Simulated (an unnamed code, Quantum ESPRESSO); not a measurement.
# Quantum ESPRESSO and the unnamed code on the carriers of KMgBr3 (invented, perovskite type), part 2 of 6

Aim: do two plane-wave programs agree on the gap, masses and deformation potentials of KMgBr3 (invented, perovskite type)?

Quantum ESPRESSO 7.5 and the unnamed code; DFT PBE, scalar-relativistic, plane waves, GBRV ultrasoft pseudopotentials (the session's first sound run).

So far, gap on the ground-state mesh (eV): step 2 (ground state, Quantum ESPRESSO) 2.66.

**3. Bands over the whole zone, Quantum ESPRESSO**

Transport needs the bands over the whole zone. They are solved at fixed density on 10×10×10 points, with empty bands.

File nscf.in:

```
&CONTROL
  verbosity = 'high'
  calculation = 'nscf'
  prefix      = 'x'
  outdir      = './tmp'
  pseudo_dir  = './pseudo'
/
&SYSTEM
  nbnd = 31
  ibrav       = 0
  nat         = 5
  ntyp        = 3
  ecutwfc     = 45.0
  ecutrho     = 270.0
  occupations = 'fixed'
/
&ELECTRONS
  diago_full_acc = .true.
  diago_thr_init = 1.0d-9
  conv_thr         = 1.0d-12
  mixing_beta      = 0.7
  electron_maxstep = 100
/
ATOMIC_SPECIES
 K      39.0983  K.upf
 Mg     24.3050  Mg.upf
 Br     79.9040  Br.upf
CELL_PARAMETERS angstrom
     5.354254915    0.000000000    0.000000000
     0.000000000    5.354254915    0.000000000
     0.000000000    0.000000000    5.354254915
ATOMIC_POSITIONS crystal
 K      0.000000000   0.000000000   0.000000000
 Mg     0.500000000   0.500000000   0.500000000
 Br     0.500000000   0.500000000   0.000000000
 Br     0.500000000   0.000000000   0.500000000
 Br     0.000000000   0.500000000   0.500000000
K_POINTS automatic
 10 10 10 0 0 0
```

On the command line:

```
OMP_NUM_THREADS=1 mpirun -n 4 pw.x -nk 4 -in nscf.in > nscf.out
```

What it wrote:

```text
[banner, memory and clock lines left out]
Program PWSCF v.7.5

     Atomic positions and unit cell read from directory:
     ./tmp/x.save/

     Message from routine setup:
     using ibrav=0 with symmetry is DISCOURAGED, use correct ibrav instead

     G-vector sticks info

     bravais-lattice index     =            0
     lattice parameter (alat)  =      10.1181  a.u.
     unit-cell volume          =    1035.8425 (a.u.)^3
     number of atoms/cell      =            5
     number of atomic types    =            3
     number of electrons       =        40.00
     number of Kohn-Sham states=           31
     kinetic-energy cutoff     =      45.0000  Ry
     charge density cutoff     =     270.0000  Ry
     Exchange-correlation=  SLA  PW   PBX  PBC
                           (   1   4   3   4   0   0   0)

     celldm(1)=  10.118075  celldm(2)=   0.000000  celldm(3)=   0.000000
     celldm(4)=   0.000000  celldm(5)=   0.000000  celldm(6)=   0.000000

     crystal axes: (cart. coord. in units of alat)
               a(1) = (   1.000000   0.000000   0.000000 )
               a(2) = (   0.000000   1.000000   0.000000 )
               a(3) = (   0.000000   0.000000   1.000000 )

     reciprocal axes: (cart. coord. in units 2 pi/alat)
               b(1) = (  1.000000  0.000000  0.000000 )
               b(2) = (  0.000000  1.000000  0.000000 )
               b(3) = (  0.000000  0.000000  1.000000 )

     PseudoPot. # 1 for K  read from file:
     ./pseudo/K.upf
     Pseudo is Ultrasoft + core correction, Zval =  9.0
     Using radial grid of  841 points,  6 beta functions with:
                l(1) =   0
                l(2) =   0
                l(3) =   1
                l(4) =   1
                l(5) =   2
                l(6) =   2
     Q(r) pseudized with  6 coefficients,  rinner =    1.500   1.500   1.500
                                                       1.500   1.500

     PseudoPot. # 2 for Mg read from file:
     ./pseudo/Mg.upf
     Pseudo is Ultrasoft, Zval = 10.0
     Using radial grid of  821 points,  7 beta functions with:
                l(1) =   0
                l(2) =   0
                l(3) =   0
                l(4) =   1
                l(5) =   1
                l(6) =   2
                l(7) =   2
     Q(r) pseudized with  8 coefficients,  rinner =    1.200   1.200   1.200
                                                       1.200   1.200

     PseudoPot. # 3 for Br read from file:
     ./pseudo/Br.upf
     Pseudo is Ultrasoft + core correction, Zval =  7.0
     Using radial grid of  879 points,  6 beta functions with:
                l(1) =   0
                l(2) =   0
                l(3) =   1
                l(4) =   1
                l(5) =   2
                l(6) =   2
     Q(r) pseudized with  8 coefficients,  rinner =    1.100   1.100   1.100
                                                       1.100   1.100

     atomic species   valence    mass     pseudopotential
     K                 9.00    39.09830     K ( 1.00)
     Mg               10.00    24.30500     Mg( 1.00)
     Br                7.00    79.90400     Br( 1.00)

     48 Sym. Ops., with inversion, found

   Cartesian axes

     site n.     atom                  positions (alat units)
         1        K      tau(   1) = (   0.0000000   0.0000000   0.0000000  )
         2        Mg     tau(   2) = (   0.5000000   0.5000000   0.5000000  )
         3        Br     tau(   3) = (   0.5000000   0.5000000   0.0000000  )
         4        Br     tau(   4) = (   0.5000000   0.0000000   0.5000000  )
         5        Br     tau(   5) = (   0.0000000   0.5000000   0.5000000  )

   Crystallographic axes

     site n.     atom                  positions (cryst. coord.)
         1        K      tau(   1) = (  0.0000000  0.0000000  0.0000000  )
         2        Mg     tau(   2) = (  0.5000000  0.5000000  0.5000000  )
         3        Br     tau(   3) = (  0.5000000  0.5000000  0.0000000  )
         4        Br     tau(   4) = (  0.5000000  0.0000000  0.5000000  )
         5        Br     tau(   5) = (  0.0000000  0.5000000  0.5000000  )

     number of k points=    56
                       cart. coord. in units 2pi/alat
        k(    1) = (   0.0000000   0.0000000   0.0000000), wk =   0.0020000
        k(    2) = (   0.0000000   0.0000000   0.1000000), wk =   0.0120000
        k(    3) = (   0.0000000   0.0000000   0.2000000), wk =   0.0120000
        k(    4) = (   0.0000000   0.0000000   0.3000000), wk =   0.0120000
        k(    5) = (   0.0000000   0.0000000   0.4000000), wk =   0.0120000
        k(    6) = (   0.0000000   0.0000000  -0.5000000), wk =   0.0060000
        [...]

                       cryst. coord.
        k(    1) = (   0.0000000   0.0000000   0.0000000), wk =   0.0020000
        k(    2) = (   0.0000000   0.0000000   0.1000000), wk =   0.0120000
        k(    3) = (   0.0000000   0.0000000   0.2000000), wk =   0.0120000
        k(    4) = (   0.0000000   0.0000000   0.3000000), wk =   0.0120000
        k(    5) = (   0.0000000   0.0000000   0.4000000), wk =   0.0120000
        k(    6) = (   0.0000000   0.0000000  -0.5000000), wk =   0.0060000
        [...]

     Dense  grid:    77605 G-vectors     FFT dimensions: (  54,  54,  54)

     Smooth grid:    42211 G-vectors     FFT dimensions: (  45,  45,  45)

     The potential is recalculated from file :
     ./tmp/x.save/charge-density

     Starting wfcs are   25 randomized atomic wfcs +    6 random wfcs

     Band Structure Calculation
     Davidson diagonalization with overlap

     Computing kpt #:     1  of    14 on this pool

     Computing kpt #:     2  of    14 on this pool

     Computing kpt #:     3  of    14 on this pool

     Computing kpt #:     4  of    14 on this pool

     Computing kpt #:     5  of    14 on this pool

     Computing kpt #:     6  of    14 on this pool

     Computing kpt #:     7  of    14 on this pool

     Computing kpt #:     8  of    14 on this pool

     Computing kpt #:     9  of    14 on this pool

     Computing kpt #:    10  of    14 on this pool

     Computing kpt #:    11  of    14 on this pool

     Computing kpt #:    12  of    14 on this pool

     Computing kpt #:    13  of    14 on this pool

     Computing kpt #:    14  of    14 on this pool

     ethr =  1.00E-09,  avg # of iterations = 64.8

     End of band structure calculation

          k = 0.0000 0.0000 0.0000 (  5257 PWs)   bands (ev):

   -72.7228 -39.4850 -39.4850 -39.4850 -26.4681 -11.3460 -10.6397 -10.6397
    -9.9305  -9.9305  -9.9305  -0.6190  -0.6190  -0.6190   1.5927   1.5927
     1.5927   1.8869   1.8869   1.8869   5.0241   6.6680   8.5445   8.5445
     8.9397   8.9397   8.9397  11.8227  11.8227  11.8227  13.6273

          k = 0.0000 0.0000 0.1000 (  5277 PWs)   bands (ev):

   -72.7228 -39.4850 -39.4850 -39.4850 -26.4681 -11.3332 -10.6572 -10.6392
    -9.9303  -9.9303  -9.9263  -0.6056  -0.5995  -0.5995   1.5672   1.5672
     1.5696   1.7545   1.8619   1.8619   5.2091   6.7867   8.6020   8.6559
     8.9840   9.0535   9.0535  11.6917  11.8767  11.8767  13.2125

          k = 0.0000 0.0000 0.2000 (  5258 PWs)   bands (ev):

   -72.7228 -39.4850 -39.4850 -39.4850 -26.4680 -11.2969 -10.7052 -10.6377
    -9.9298  -9.9298  -9.9160  -0.5628  -0.5454  -0.5454   1.4407   1.4841
     1.4841   1.5107   1.8119   1.8119   5.6829   7.1212   8.7564   8.9662
     9.1159   9.3765   9.3765  11.3539  12.0261  12.0261  12.4740

          k = 0.0000 0.0000 0.3000 (  5262 PWs)   bands (ev):

   -72.7228 -39.4850 -39.4850 -39.4850 -26.4680 -11.2433 -10.7720 -10.6360
    -9.9293  -9.9293  -9.9047  -0.4887  -0.4708  -0.4708   1.0849   1.3550
     1.3550   1.4407   1.7732   1.7732   6.3054   7.6110   8.9338   9.3323
     9.4010   9.8607   9.8607  10.9155  11.5293  11.9502  12.1398

     [... levels at further points cut ...]
          k =-0.5000-0.5000-0.5000 (  5232 PWs)   bands (ev):

   -72.7228 -39.4850 -39.4850 -39.4850 -26.4675 -10.8538 -10.8538 -10.8538
    -9.9387  -9.9387  -9.9387  -2.3009   0.1537   0.1537   0.1537   1.2828
     1.2828   2.3594   2.3594   2.3594   7.7029   8.0115   8.0115   8.0115
    10.5730  10.5730  10.5730  11.2486  11.2486  11.7449  12.3692

     highest occupied, lowest unoccupied level (ev):     2.3594    5.0241

     XML data file, pseudopotentials, collected wavefunctions
```

Numbers from this step:

```yaml
gap_on_the_band_mesh: 2.665 eV
```

[end of part 2 of 6]

[Launcher and loader lines and one remark on files are left out of these logs.]

[Logs are printed without paths, hosts, clocks, repeated set-up lines and the standing remarks that a program may print on its own settings, such as how far it seeks lower states.]

[Hosts, paths, dates, database ids (printed as entryN), source tags and the programs' standing remarks are cut or masked in the printed files.]
